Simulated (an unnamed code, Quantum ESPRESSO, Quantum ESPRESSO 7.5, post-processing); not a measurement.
**2H-WSe2, layer by layer**

What does each added layer of 2H-WSe2 bring in screening, and what does it do to the gap?

Program: Quantum ESPRESSO 7.5. Level of theory: plane-wave DFT, LDA, GBRV ultrasoft pseudopotentials (geometry by the unnamed code with PAW datasets; geometry under PBE and PBE-D3(BJ)). Results are calculated unless marked as measured.

This is a report of a sequence of runs, with most program output left out.

### Step 1. The starting structure

The cell holds 3 atoms: 2 Se and 1 W. Its edges and angles: a = 3.320 Å, b = 3.320 Å, c = 20.740 Å, α = 90.0°, β = 90.0°, γ = 120.0°. It derives from WSe2. Vacuum lies along c.

### Step 2. Geometry from the unnamed code, 1 layer

A relaxation in the unnamed code fixes the structure of this slab for the runs on it.

input.yaml reads:

```yaml
crystal:
  lattice:
    - [3.32, 0.0, 0.0]
    - [-1.66, 2.8752043406, 0.0]
    - [0.0, 0.0, 20.7403479339]
  atoms:
    - { symbol: Se, position: [0.3333333333, 0.6666666667, 0.4098291903] }
    - { symbol: W, position: [0.0, 0.0, 0.5] }
    - { symbol: Se, position: [0.3333333333, 0.6666666667, 0.5901708097] }
kpoints:
  mp_grid: { grid: [12, 12, 1] }
hamiltonian:
  xc: pbe
scf:
  occupations: { method: fermi_dirac, width: 0.05 }
  convergence: { dr2_threshold: 1.0e-08 }
efield:
  axis: 3
  dipole_correction: true
  ramp_position: 0.97
  ramp_width: 0.04
relax:
  f_tol: 0.01
  cell: { fix: [c, alpha, beta] }
output:
  write_potential: true
  write_density: true
  volumetric_format: npy
```

The run is started by

```console
$ dft run input.yaml --threads 8 --pin off --max-ram 16384MiB --backend cpu --events-out ev --progress --plain --runs-dir out
```

Run time: 5.4 s. Hardware: 8 threads of Arm Neoverse V2, shared host; peak memory 0.63 GiB.

Relaxation path:

| step | energy less that of the first step (eV) | largest force component (eV/Å) |
| --- | --- | --- |
| 1 | 0.0000 | 2.5104 |
| 2 | -0.5214 | 0.2203 |
| 3 | -0.5255 | 0.0643 |
| 4 | -0.5262 | 0.0048 |
| 5* | -0.5262 | 0.0048 |

Relaxation steps marked * repeat the geometry before them on a plane-wave basis chosen anew for their cell, so energy and pressure can jump there.

The atoms that moved most (Å):

| atom | dx | dy | dz | length |
| --- | --- | --- | --- | --- |
| Se1 | 0.000 | 0.000 | 0.192 | 0.192 |
| Se3 | 0.000 | 0.000 | -0.192 | 0.192 |

The relaxed structure:

```xyz
3
Lattice="3.3200 0.0000 0.0000 -1.6600 2.8752 0.0000 0.0000 0.0000 20.7403" Properties=species:S:1:pos:R:3
Se    0.0000    1.9168    8.6915
W     0.0000    0.0000   10.3702
Se    0.0000    1.9168   12.0488
```

This step gave:

| Quantity | Value |
| --- | --- |
| free energy | -21324.6591 eV |
| Fermi energy | 1.132 eV |
| gap by band count | 1.552 eV |
| symmetry operations | 6 |
| dipole along the normal | -2.03e-5 e·Å |
| vacuum level at the upper face over a Fermi level inside the gap | 4.320 eV |
| vacuum level at the lower face over a Fermi level inside the gap | 4.319 eV |

### Step 3. SCF with pw.x, 1 layer: no field

The zero-field run is the reference. tefield and dipfield are on already, so that all runs share k-points and boundary.

Level of this step: plane-wave DFT, LDA, GBRV ultrasoft pseudopotentials (Quantum ESPRESSO 7.5).

n1.f0.in reads:

```
&control
  prefix = 'n1.f0'
  outdir = './out'
  pseudo_dir = './pseudo'
  calculation = 'scf'
  tprnfor = .true.
  tefield = .true.
  dipfield = .true.
/
&system
  ibrav = 0
  nat = 3
  ntyp = 2
  ecutwfc = 40
  ecutrho = 200
  occupations = 'smearing'
  smearing = 'fd'
  degauss = 0.004
  edir = 3
  emaxpos = 0.97
  eopreg = 0.04
  eamp = 0.0
  nbnd = 17
/
&electrons
  conv_thr = 1e-09
  mixing_beta = 0.4
  electron_maxstep = 120
  mixing_mode = 'plain'
/
ATOMIC_SPECIES
  Se  78.9710  se_lda_v1.uspp.F.UPF
  W   183.8400  w_lda_v1.2.uspp.F.UPF
CELL_PARAMETERS angstrom
  3.32000811389681 0.00000000000000 -0.00000000000000
  -1.66000405694841 2.87521136740510 -0.00000000000000
  -0.00000000000000 -0.00000000000000 20.74034793390000
ATOMIC_POSITIONS crystal
  Se  0.333333333333 0.666666666667 0.419064416500
  W   -0.000000000000 -0.000000000000 0.499999999521
  Se  0.333333333333 0.666666666667 0.580935583979
K_POINTS automatic
  12 12 1 0 0 0
```

The run is started by

```console
$ OMP_NUM_THREADS=1 mpirun -n 8 pw.x -nk 8 -in n1.f0.in > n1.f0.out
```

This step gave:

```
free energy                          : -3343.2645 eV
Fermi energy                         : 0.2487 eV
dipole along the normal              : 6.25e-5 e·Å
valence top, on the run's zero       : -0.5129 eV
conduction bottom, on the run's zero : 1.023 eV
gap by band count                    : 1.536 eV
```

The run needed 11 iterations to bring the estimated error under 1e-09 Ry; the largest force on any atom, held or free, is 0.66 eV/Å.

### Step 4. Potential by pp.x, 1 layer

The vacuum level is read from the electrostatic potential (plot_num = 11), averaged over planes.

n1.f0.pot.in reads:

```
&inputpp
  prefix = 'n1.f0'
  outdir = './out'
  filplot = 'n1.f0.pot.dat'
  plot_num = 11
/
```

The run is started by

```console
$ OMP_NUM_THREADS=1 mpirun -n 8 pp.x -in n1.f0.pot.in > n1.f0.pot.out
```

This step gave:

- slope of the potential above: 4.63e-5 eV/Å
- upper vacuum line continued to the top atoms, over the valence top: 5.378 eV
- slope of the potential below: -4.12e-5 eV/Å
- lower vacuum line continued to the bottom atoms, over the valence top: 5.379 eV
- vacuum level at the upper face over the valence top of the mesh: 5.378 eV
- vacuum level at the lower face over the valence top of the mesh: 5.379 eV

Electrostatic potential energy of an electron, with the sawtooth; zero at the highest filled level of the SCF mesh. Table of potential energy, planar mean by z:

| z (Å) | potential energy, planar mean (eV) |
| --- | --- |
| 0.0 | 5.38 |
| 0.5 | 5.38 |
| 1.0 | 5.38 |
| 1.5 | 5.38 |
| 2.0 | 5.38 |
| 2.5 | 5.38 |
| 3.0 | 5.38 |
| 3.5 | 5.38 |
| 4.0 | 5.38 |
| 4.5 | 5.38 |
| 5.0 | 5.38 |
| 5.5 | 5.37 |
| 6.0 | 5.36 |
| 6.5 | 5.30 |
| 7.0 | 5.04 |
| 7.5 | 3.86 |
| 8.0 | -1.42 |
| 8.5 | -14.1 |
| 9.0 | -12.5 |
| 9.5 | -5.04 |
| 10.0 | -8.96 |
| 10.5 | -10.4 |
| 11.0 | -6.47 |
| 11.5 | -7.37 |
| 12.0 | -16.0 |
| 12.5 | -7.57 |
| 13.0 | 2.25 |
| 13.5 | 4.68 |
| 14.0 | 5.22 |
| 14.5 | 5.34 |
| 15.0 | 5.37 |
| 15.5 | 5.38 |
| 16.0 | 5.38 |
| 16.5 | 5.38 |
| 17.0 | 5.38 |
| 17.5 | 5.38 |
| 18.0 | 5.38 |
| 18.5 | 5.38 |
| 19.0 | 5.38 |
| 19.5 | 5.38 |
| 20.0 | 5.38 |
| 20.5 | 5.38 |

### Step 5. Ground state, 1 layer: field 0.1 V/Å

eamp is the field in Hartree atomic units (1 a.u. = 51.42 V/Å). With dipfield on, it is the field in the vacuum beside an isolated sheet. The run starts from the density of the one before.

n1.f1.in, as its differences from the input of step 3:

```diff
@@ -1,3 +1,3 @@
 &control
-  prefix = 'n1.f0'
+  prefix = 'n1.f1'
   outdir = './out'
@@ -21,3 +21,3 @@
   eopreg = 0.04
-  eamp = 0.0
+  eamp = 0.00194469
   nbnd = 17
@@ -29,2 +29,3 @@
   mixing_mode = 'plain'
+  startingpot = 'file'
 /
```

The run is started by

```console
$ cp -r out/n1.f0.save out/n1.f1.save
$ OMP_NUM_THREADS=1 mpirun -n 8 pw.x -nk 8 -in n1.f1.in > n1.f1.out
```

Read from the output:

```
free energy                          : -3343.2659 eV
Fermi energy                         : 0.2633 eV
dipole along the normal              : 0.02942 e·Å
valence top, on the run's zero       : -0.4982 eV
conduction bottom, on the run's zero : 1.038 eV
```

### Step 6. Potential by pp.x, 1 layer

n1.f1.pot.in reads:

```
&inputpp
  prefix = 'n1.f1'
  outdir = './out'
  filplot = 'n1.f1.pot.dat'
  plot_num = 11
/
```

The run is started by

```console
$ OMP_NUM_THREADS=1 mpirun -n 8 pp.x -in n1.f1.pot.in > n1.f1.pot.out
```

Numbers from this step:

- slope of the potential above: 0.1000 eV/Å
- upper vacuum line continued to the top atoms, over the valence top: 5.268 eV
- slope of the potential below: 0.09995 eV/Å
- lower vacuum line continued to the bottom atoms, over the valence top: 5.490 eV

The slope in the vacuum is 0.100 eV/Å for an applied 0.10 V/Å, as it should be.

### Step 7. Band structure, 1 layer: no field

A bands run reads the converged density and follows the path given under K_POINTS.

n1.f0.bands.in, as its differences from the input of step 5:

```diff
@@ -1,7 +1,6 @@
 &control
-  prefix = 'n1.f1'
+  prefix = 'n1.f0.bands'
   outdir = './out'
   pseudo_dir = './pseudo'
-  calculation = 'scf'
-  tprnfor = .true.
+  calculation = 'bands'
   tefield = .true.
@@ -21,3 +20,3 @@
   eopreg = 0.04
-  eamp = 0.00194469
+  eamp = 0.0
   nbnd = 17
@@ -25,7 +24,6 @@
 &electrons
-  conv_thr = 1e-09
+  conv_thr = 1e-07
   mixing_beta = 0.4
   electron_maxstep = 120
-  mixing_mode = 'plain'
-  startingpot = 'file'
+  mixing_mode = 'local-TF'
 /
@@ -42,3 +40,7 @@
   Se  0.333333333333 0.666666666667 0.580935583979
-K_POINTS automatic
-  12 12 1 0 0 0
+K_POINTS crystal_b
+4
+  0.0000000000 0.0000000000 0.0000000000 12
+  0.5000000000 0.0000000000 0.0000000000 12
+  0.3333333333 0.3333333333 0.0000000000 12
+  0.0000000000 0.0000000000 0.0000000000 1
```

The run is started by

```console
$ cp -r out/n1.f0.save out/n1.f0.bands.save
$ cp out/n1.f0.xml out/n1.f0.bands.xml
$ OMP_NUM_THREADS=1 mpirun -n 8 pw.x -nk 8 -in n1.f0.bands.in > n1.f0.bands.out
```

Numbers from this step:

- dipole along the normal: 6.25e-5 e·Å
- valence top, on the run's zero: -0.5127 eV
- conduction bottom, on the run's zero: 1.023 eV

Band numbers count within the set of bands kept for display. The electronic bands at the labelled points (eV, zero at the highest filled level of the SCF mesh; v1 is the highest filled band, c1 the lowest empty one):

```csv
point,v4,v3,v2,v1,c1,c2,c3,c4
Γ,-2.12,-1.22,-1.22,-0.32,2.90,2.90,3.07,3.07
halfway,-2.24,-1.61,-1.57,-0.91,1.91,2.36,2.69,3.87
M,-2.94,-2.08,-0.94,-0.91,2.33,2.69,3.64,4.28
halfway,-3.20,-2.65,-2.09,-0.36,2.11,2.95,3.30,4.24
K,-3.66,-3.22,-2.29,0.00,1.54,2.79,3.44,4.80
halfway,-3.11,-1.97,-1.27,-0.78,1.66,2.40,2.49,4.14
Γ,-2.12,-1.22,-1.22,-0.32,2.90,2.90,3.07,3.07
```

Along this path the valence top lies at K and the conduction bottom at K.

### Step 8. Polarisability from the dipole between 0 and 0.1 V/A, 1 layer

This step gave:

| Item | Value |
| --- | --- |
| change of slope in the vacuum | 0.09999 eV/Å |
| polarisability a cell | 4.227 Å³ |
| sheet polarisability 4πα/A | 5.565 Å |

The change of the potential energy, second field less first by z:

```
z (Å)  change of the potential energy, second field less first (eV)
    0                                                        -0.379
    1                                                        -0.658
    2                                                        -0.558
    3                                                        -0.458
    4                                                        -0.358
    5                                                        -0.258
    6                                                        -0.159
    7                                                       -0.0692
    8                                                       -0.0169
    9                                                      -0.00505
   10                                                      -0.00258
   11                                                       0.00389
   12                                                       0.00677
   13                                                        0.0256
   14                                                        0.0921
   15                                                         0.186
   16                                                         0.286
   17                                                         0.386
   18                                                         0.486
   19                                                         0.586
   20                                                         0.686
```

### Step 9. Geometry from the unnamed code, 2 layers

Level of this step: plane-wave DFT, PBE-D3(BJ), unnamed-code PAW (unnamed code).

System of this step: 2H-WSe2, 2 layers, AA' stacking. The cell holds 6 atoms: 4 Se and 2 W. Cell: a = 3.320 Å, b = 3.320 Å, c = 27.781 Å, α = 90.0°, β = 90.0°, γ = 120.0°. It derives from WSe2. Vacuum lies along c.

input.yaml, the sections that differ from step 2:

```yaml
crystal:
  lattice:
    - [3.32, 0.0, 0.0]
    - [-1.66, 2.8752043406, 0.0]
    - [0.0, 0.0, 27.7806958678]
  atoms:
    - { symbol: Se, position: [0.3333333333, 0.6666666667, 0.3059678577] }
    - { symbol: W, position: [0.0, 0.0, 0.3732870485] }
    - { symbol: Se, position: [0.3333333333, 0.6666666667, 0.4406062394] }
    - { symbol: Se, position: [0.0, 0.0, 0.5593937606] }
    - { symbol: W, position: [0.3333333333, 0.6666666667, 0.6267129515] }
    - { symbol: Se, position: [0.0, 0.0, 0.6940321423] }
hamiltonian:
  xc: pbe
  dispersion: d3bj
# kpoints, scf, efield, relax, output: as in step 2
```

The run is started by

```console
$ dft run input.yaml --threads 8 --pin off --max-ram 16384MiB --backend cpu --events-out ev --progress --plain --runs-dir out
```

Wall time 25 s (8 threads); peak memory 1 GiB.

Step by step:

| step | energy less that of the first step (eV) | largest force component (eV/Å) | pressure (GPa) | volume (Å³) |
| --- | --- | --- | --- | --- |
| 1 | 0.0000 | 2.6281 | -7.28 | 265.19 |
| 2 | -1.1276 | 0.1994 | 0.21 | 258.62 |
| 3 | -1.1790 | 0.0878 | -0.25 | 258.63 |
| 4 | -1.1888 | 0.0440 | -0.14 | 259.13 |
| 5 | -1.1880 | 0.1111 | 0.14 | 258.05 |
| 6 | -1.1946 | 0.0092 | -0.03 | 259.12 |
| 7 | -1.1949 | 0.0050 | 0.00 | 259.22 |
| 8* | -1.1944 | 0.0049 | 0.00 | 259.22 |

Relaxation steps marked * repeat the geometry before them on a plane-wave basis chosen anew for their cell, so energy and pressure can jump there. Relaxation step 5 was tried and not accepted.

```
cell as run  before  after  change
      a (Å)   3.320  3.282  -1.1 %
      b (Å)   3.320  3.282  -1.1 %
```

The atoms that moved most (Å, along periodic axes as changes of fractional coordinates times the final cell, across vacuum about the mean position):

| atom | dx | dy | dz | length |
| --- | --- | --- | --- | --- |
| Se6 | 0.000 | 0.000 | -0.508 | 0.508 |
| Se1 | 0.000 | 0.000 | 0.508 | 0.508 |
| W2 | 0.000 | 0.000 | 0.323 | 0.323 |
| W5 | 0.000 | 0.000 | -0.323 | 0.323 |
| Se4 | 0.000 | 0.000 | -0.137 | 0.137 |
| Se3 | 0.000 | 0.000 | 0.137 | 0.137 |

Final coordinates:

```cif
data_structure
_symmetry_space_group_name_H-M 'P 1'
_symmetry_Int_Tables_number 1
_cell_length_a 3.2824
_cell_length_b 3.2824
_cell_length_c 27.7807
_cell_angle_alpha 90.000
_cell_angle_beta 90.000
_cell_angle_gamma 120.000
_cell_volume 259.22
loop_
_atom_site_label
_atom_site_type_symbol
_atom_site_fract_x
_atom_site_fract_y
_atom_site_fract_z
_atom_site_occupancy
Se1 Se 0.33333 0.66667 0.32426 1
W2 W 0.00000 0.00000 0.38491 1
Se3 Se 0.33333 0.66667 0.44554 1
Se4 Se 0.00000 0.00000 0.55446 1
W5 W 0.33333 0.66667 0.61509 1
Se6 Se 0.00000 0.00000 0.67574 1
```

Numbers from this step:

- free energy: -42651.6542 eV
- Fermi energy: 4.000 eV
- gap by band count: 1.278 eV
- dipole along the normal: -4.81e-5 e·Å
- vacuum level at the upper face over a Fermi level inside the gap: 4.312 eV
- vacuum level at the lower face over a Fermi level inside the gap: 4.311 eV

### Step 10. Self-consistent run, 2 layers: no field

Level of this step: plane-wave DFT, LDA, GBRV ultrasoft pseudopotentials (Quantum ESPRESSO 7.5).

n2.f0.in reads:

```
&control
  prefix = 'n2.f0'
  outdir = './out'
  pseudo_dir = './pseudo'
  calculation = 'scf'
  tprnfor = .true.
  tefield = .true.
  dipfield = .true.
/
&system
  ibrav = 0
  nat = 6
  ntyp = 2
  ecutwfc = 40
  ecutrho = 200
  occupations = 'smearing'
  smearing = 'fd'
  degauss = 0.004
  edir = 3
  emaxpos = 0.97
  eopreg = 0.04
  eamp = 0.0
  nbnd = 30
/
&electrons
  conv_thr = 1e-09
  mixing_beta = 0.4
  electron_maxstep = 120
  mixing_mode = 'plain'
/
ATOMIC_SPECIES
  Se  78.9710  se_lda_v1.uspp.F.UPF
  W   183.8400  w_lda_v1.2.uspp.F.UPF
CELL_PARAMETERS angstrom
  3.28242202576992 -0.00000000000000 -0.00000000000000
  -1.64121101288496 2.84266086025833 0.00000000000000
  -0.00000000000000 0.00000000000000 27.78069586780000
ATOMIC_POSITIONS crystal
  Se  0.333333333333 0.666666666667 0.324256265928
  W   -0.000000000000 -0.000000000000 0.384909598518
  Se  0.333333333333 0.666666666667 0.445538836859
  Se  0.000000000000 -0.000000000000 0.554461153087
  W   0.333333333333 0.666666666667 0.615090441544
  Se  0.000000000000 -0.000000000000 0.675743704064
K_POINTS automatic
  12 12 1 0 0 0
```

The run is started by

```console
$ OMP_NUM_THREADS=1 mpirun -n 8 pw.x -nk 8 -in n2.f0.in > n2.f0.out
```

Read from the output:

| Property | Result |
| --- | --- |
| free energy | -6686.7426 eV |
| Fermi energy | 2.803 eV |
| dipole along the normal | 0 e·Å |
| valence top, on the run's zero | 2.227 eV |
| conduction bottom, on the run's zero | 3.453 eV |
| gap by band count | 1.227 eV |

### Step 11. Potential by pp.x, 2 layers

n2.f0.pot.in reads:

```
&inputpp
  prefix = 'n2.f0'
  outdir = './out'
  filplot = 'n2.f0.pot.dat'
  plot_num = 11
/
```

The run is started by

```console
$ OMP_NUM_THREADS=1 mpirun -n 8 pp.x -in n2.f0.pot.in > n2.f0.pot.out
```

This step gave:

- slope of the potential above: 4.94e-5 eV/Å
- upper vacuum line continued to the top atoms, over the valence top: 5.187 eV
- slope of the potential below: -4.47e-5 eV/Å
- lower vacuum line continued to the bottom atoms, over the valence top: 5.187 eV
- vacuum level at the upper face over the valence top of the mesh: 5.187 eV
- vacuum level at the lower face over the valence top of the mesh: 5.187 eV

### Step 12. Ground state, 2 layers: field 0.1 V/Å

n2.f1.in, as its differences from the input of step 10:

```diff
@@ -1,3 +1,3 @@
 &control
-  prefix = 'n2.f0'
+  prefix = 'n2.f1'
   outdir = './out'
@@ -21,3 +21,3 @@
   eopreg = 0.04
-  eamp = 0.0
+  eamp = 0.00194469
   nbnd = 30
@@ -29,2 +29,3 @@
   mixing_mode = 'plain'
+  startingpot = 'file'
 /
```

The run is started by

```console
$ cp -r out/n2.f0.save out/n2.f1.save
$ OMP_NUM_THREADS=1 mpirun -n 8 pw.x -nk 8 -in n2.f1.in > n2.f1.out
```

Read from the output:

| Item | Value |
| --- | --- |
| free energy | -6686.7455 eV |
| Fermi energy | 2.819 eV |
| dipole along the normal | 0.05794 e·Å |
| valence top, on the run's zero | 2.244 eV |
| conduction bottom, on the run's zero | 3.467 eV |
| gap by band count | 1.222 eV |

### Step 13. Electrostatic potential, 2 layers

n2.f1.pot.in reads:

```
&inputpp
  prefix = 'n2.f1'
  outdir = './out'
  filplot = 'n2.f1.pot.dat'
  plot_num = 11
/
```

The run is started by

```console
$ OMP_NUM_THREADS=1 mpirun -n 8 pp.x -in n2.f1.pot.in > n2.f1.pot.out
```

Numbers from this step:

* slope of the potential above: 0.1000 eV/Å
* upper vacuum line continued to the top atoms, over the valence top: 5.112 eV
* slope of the potential below: 0.09995 eV/Å
* lower vacuum line continued to the bottom atoms, over the valence top: 5.259 eV

The slope in the vacuum is 0.100 eV/Å for an applied 0.10 V/Å, as it should be.

### Step 14. Bands along a path, 2 layers: no field

n2.f0.bands.in, as its differences from the input of step 12:

```diff
@@ -1,7 +1,6 @@
 &control
-  prefix = 'n2.f1'
+  prefix = 'n2.f0.bands'
   outdir = './out'
   pseudo_dir = './pseudo'
-  calculation = 'scf'
-  tprnfor = .true.
+  calculation = 'bands'
   tefield = .true.
@@ -21,3 +20,3 @@
   eopreg = 0.04
-  eamp = 0.00194469
+  eamp = 0.0
   nbnd = 30
@@ -25,7 +24,6 @@
 &electrons
-  conv_thr = 1e-09
+  conv_thr = 1e-07
   mixing_beta = 0.4
   electron_maxstep = 120
-  mixing_mode = 'plain'
-  startingpot = 'file'
+  mixing_mode = 'local-TF'
 /
@@ -45,3 +43,7 @@
   Se  0.000000000000 -0.000000000000 0.675743704064
-K_POINTS automatic
-  12 12 1 0 0 0
+K_POINTS crystal_b
+4
+  0.0000000000 0.0000000000 0.0000000000 12
+  0.5000000000 0.0000000000 0.0000000000 12
+  0.3333333333 0.3333333333 0.0000000000 12
+  0.0000000000 0.0000000000 0.0000000000 1
```

The run is started by

```console
$ cp -r out/n2.f0.save out/n2.f0.bands.save
$ cp out/n2.f0.xml out/n2.f0.bands.xml
$ OMP_NUM_THREADS=1 mpirun -n 8 pw.x -nk 8 -in n2.f0.bands.in > n2.f0.bands.out
```

This step gave:

- dipole along the normal: 0 e·Å
- valence top, on the run's zero: 2.226 eV
- conduction bottom, on the run's zero: 3.453 eV
- gap by band count: 1.227 eV

Band numbers count within the set of bands kept for display. The electronic bands at the labelled points (eV, zero at the highest filled level of the SCF mesh; v1 is the highest filled band, c1 the lowest empty one):

```csv
point,v4,v3,v2,v1,c1,c2,c3,c4
Γ,-1.30,-1.30,-0.76,0.00,2.79,2.79,2.84,2.84
halfway,-1.64,-1.62,-1.17,-1.09,1.56,2.00,2.17,2.33
M,-1.21,-1.13,-1.09,-0.93,2.29,2.31,2.51,2.73
halfway,-2.47,-2.21,-0.63,-0.46,2.03,2.10,2.71,2.89
K,-2.49,-2.49,-0.26,-0.10,1.50,1.50,2.19,2.89
halfway,-1.49,-1.42,-0.97,-0.94,1.23,1.72,2.22,2.28
Γ,-1.30,-1.30,-0.76,0.00,2.79,2.79,2.84,2.84
```

Along this path the valence top lies at Γ and the conduction bottom between K and Γ.

(Continued in part 2 of 2.)

[Logs are printed without paths, hosts, clocks, repeated set-up lines and the standing remarks that a program may print on its own settings, such as how far it seeks lower states.]

[Hosts, paths, dates, database ids (printed as entryN), source tags and the programs' standing remarks are cut or masked in the printed files.]

[Maps of the electrostatic potential energy from the unnamed code leave out the sawtooth potential of an applied field or a dipole correction, so their vacuum need not be flat; planar profiles and work functions include it.]
